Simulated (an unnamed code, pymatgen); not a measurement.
## Indexing a powder pattern

Radiation: Cu Kα (mean) X-rays, λ = 1.54184 Å. One phase. Its formula is Mg3Pb2S2. Its calculated density is 5.60 g/cm³.

The pattern is calculated, not measured: kinematic powder X-ray diffraction, neutral independent atoms without anomalous dispersion, Lorentz-polarisation factor of an unpolarised beam without monochromator (pymatgen; no thermal factor). In this Laue class inequivalent planes fall at the same angle; a line is named by one strong member, which may differ between radiations. Listed are lines of intensity 0.5 or more between 0° and 55°.

2θ in degrees (relative intensity): 18.430 (0.6), 20.479 (100), 28.504 (93), 29.726 (74), 33.625 (2.5), 34.158 (2.6), 35.355 (48), 37.360 (17), 41.652 (47), 45.901 (2.2), 46.023 (27), 47.130 (0.9), 47.653 (32), 50.479 (19), 51.246 (33), 53.498 (11), 54.192 (0.6)

Q: What are the crystal system, the lattice parameters and the possible space groups?

A cell with hexagonal axes accounts for every line: 1/d² = 4(h² + hk + k²)/(3a²) + l²/c². Least squares over the listed lines gives 4/(3a²) = 0.033993 and 1/c² = 0.004795 Å⁻².

| 2θ (°) | 1/d² obs | hkl | 1/d² calc |
| --- | --- | --- | --- |
| 18.430 | 0.04315 | 003 | 0.04315 |
| 20.479 | 0.05317 | 012 | 0.05317 |
| 28.504 | 0.10198 | 110 | 0.10198 |
| 29.726 | 0.11071 | 104 | 0.11071 |
| 33.625 | 0.14077 | 021 | 0.14077 |
| 34.158 | 0.14513 | 113 | 0.14513 |
| 35.355 | 0.15515 | 202 | 0.15515 |
| 37.360 | 0.17260 | 006 | 0.17261 |
| 41.652 | 0.21268 | 024 | 0.21268 |
| 45.901 | 0.25584 | 205 | 0.25584 |
| 46.023 | 0.25713 | 122 | 0.25713 |
| 47.130 | 0.26893 | 107 | 0.26893 |
| 47.653 | 0.27458 | 116 | 0.27459 |
| 50.479 | 0.30593 | 300 | 0.30593 |
| 51.246 | 0.31467 | 214 | 0.31466 |
| 53.498 | 0.34085 | 018 | 0.34085 |
| 54.192 | 0.34908 | 303 | 0.34909 |

Cell: a = 6.2629 Å, c = 14.4418 Å; volume 490.6 Å³.

All indices obey -h+k+l=3n, so the lattice is rhombohedrally centred (R). The space group sets no further condition on zones or rows. Absences alone leave R3, R-3, R32, R3m and R-3m; intensities must choose among them.

Z = ρV/(1.6605 M) = 5.60 × 490.6/(1.6605 × 551.44) = 3.00, so Z = 3.

The structure behind the pattern is Mg3Pb2S2 in R-3m (no. 166):

| site | atom | x | y | z |
| --- | --- | --- | --- | --- |
| 3b | Pb | 1/3 | 2/3 | 1/6 |
| 3a | Pb | 0 | 0 | 0 |
| 6c | S | 1/3 | 2/3 | 0.9520 |
| 9d | Mg | 5/6 | 1/6 | 1/6 |

A made-up structure: cell and coordinates come from a PBEsol relaxation of a made-up starting structure.

Wall times of the underlying runs (Mg3Pb2S2), all on 4 threads of Intel Xeon Platinum 8581C at 2.10GHz (Emerald Rapids), shared host:

| program | run | level | atoms | k-mesh | cutoff | wall time |
| --- | --- | --- | --- | --- | --- | --- |
| pymatgen | X-ray powder pattern | – | – | – | – | 1.3 s |
| unnamed code | cell relaxation | PBEsol | 7 | 6×6×6 | 420 eV | 12 s |

[A formula made up here can match a known compound.]
